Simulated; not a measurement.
# BiN (model cell, started as zinc blende), mode at q = (0.25, -0.5, -0.25) of 80.1i cm⁻¹, pattern of space group no. 121: energy from the parent against largest atomic shift, fitted and tested on a withheld row

System: BiN (model cell, started as zinc blende), mode at q = (0.25, -0.5, -0.25) of 80.1i cm⁻¹, pattern of space group no. 121, 4 Bi and 4 N in the cell. Cell as run: a = 5.480, b = 5.480, c = 6.712 Å, angles 65.9, 65.9, 90.0°, 8 atoms. From the study “BiN (model cell, started as zinc blende): a soft mode frozen in”.

Method: DFT PBEsol, scalar-relativistic, plane waves, PAW. Settings shared by all rows: cutoff 420 eV, Methfessel-Paxton occupations, smearing width 0.2 eV. Each path keeps the symmetry of its pattern, so a lower phase may lie along a pattern not tried. Spin-orbit coupling is left out, which can matter for the heavy elements here. A phonon run warned that its eigensolver left some bands unconverged in a pass. The starting cell was built on a prototype and not taken from a measurement, so the phase need not exist.

The table, with one value held back:

| largest atomic shift (Å) | energy from the parent (meV/atom) |
| --- | --- |
| 0 | 0.000 |
| 0.04 | -0.099 |
| 0.08 | -0.402 |
| 0.14 | -1.275 |
| 0.22 | -3.237 |
| 0.32 | ? |
| 0.45 | -8.977 |
| 0.6 | 0.152 |

Choose a law, fit it, and give the withheld energy from the parent (largest atomic shift = 0.32 Å).

**Law.** Measured from the parent, where it is zero, the energy is expanded in even powers of the amplitude, as for a mode whose two signs are alike. In symbols, E = c2 u² + c4 u⁴ + c6 u⁶, with energy from the parent in meV/atom.

**Fit.** Least squares on 6 rows gives c2 = -68.5009, c4 = 26.5016 and c6 = 458.208.

| largest atomic shift (Å) | computed | fit | computed − fit |
| --- | --- | --- | --- |
| 0.04 | -0.099 | -0.1095 | 0.0105 |
| 0.08 | -0.402 | -0.4372 | 0.0352 |
| 0.14 | -1.275 | -1.3290 | 0.0540 |
| 0.22 | -3.237 | -3.2014 | -0.0356 |
| 0.45 | -8.977 | -8.9798 | 0.0028 |
| 0.6 | 0.152 | 0.1524 | -0.0004 |

The quadratic term is negative, so the parent is unstable along this mode; the fit's minimum lies at u = 0.453 Å, 8.98 meV/atom down.

**Prediction.** At largest atomic shift = 0.32 Å the law predicts -6.2446 meV/atom. The computed value is -6.748 meV/atom, 0.5034 below the prediction (8.1 % of it). The row lies between fitted rows, so this is an interpolation. The miss is 17 times the rms residual of the fit, 0.0304.

So the prediction fails: the law follows the fitted rows but not this one.

Wall times in the study that this comes from, which may hold more runs than are used here (PBEsol, BiN, cutoff 420 eV), all on 4 threads of Arm Neoverse V1, shared host:

| run | atoms | k-mesh | q-mesh | runs | wall time |
| --- | --- | --- | --- | --- | --- |
| SCF | 2 | 6×6×6 | – | 1 | 1.1 s |
| cell relaxation | 2 | 14×14×14 | – | 1 | 12 s |
| cell relaxation | 2 | 16×16×16 | – | 1 | 10 s |
| DFPT phonons | 2 | 16×16×16 | – | 1 | 19 s |
| DFPT phonons | 2 | 16×16×16 | 4×4×4 | 1 | 8.8 min |
| SCF | 4 | 12×12×8 | – | 22 | 5.9 to 42 s each |
| cell relaxation | 4 | 12×12×8 | – | 4 | 23 s to 12 min each |
| cell relaxation | 4 | 8×8×6 | – | 2 | 17 to 28 s each |
| DFPT phonons | 4 | 8×8×6 | – | 2 | 35 s each |
| DFPT phonons | 4 | 12×12×8 | – | 1 | 3.5 min |
| SCF | 8 | 8×8×8 | – | 8 | 8.5 to 10 s each |

[Hosts, paths, dates, database ids (printed as entryN), source tags and the programs' standing remarks are cut or masked in the printed files.]
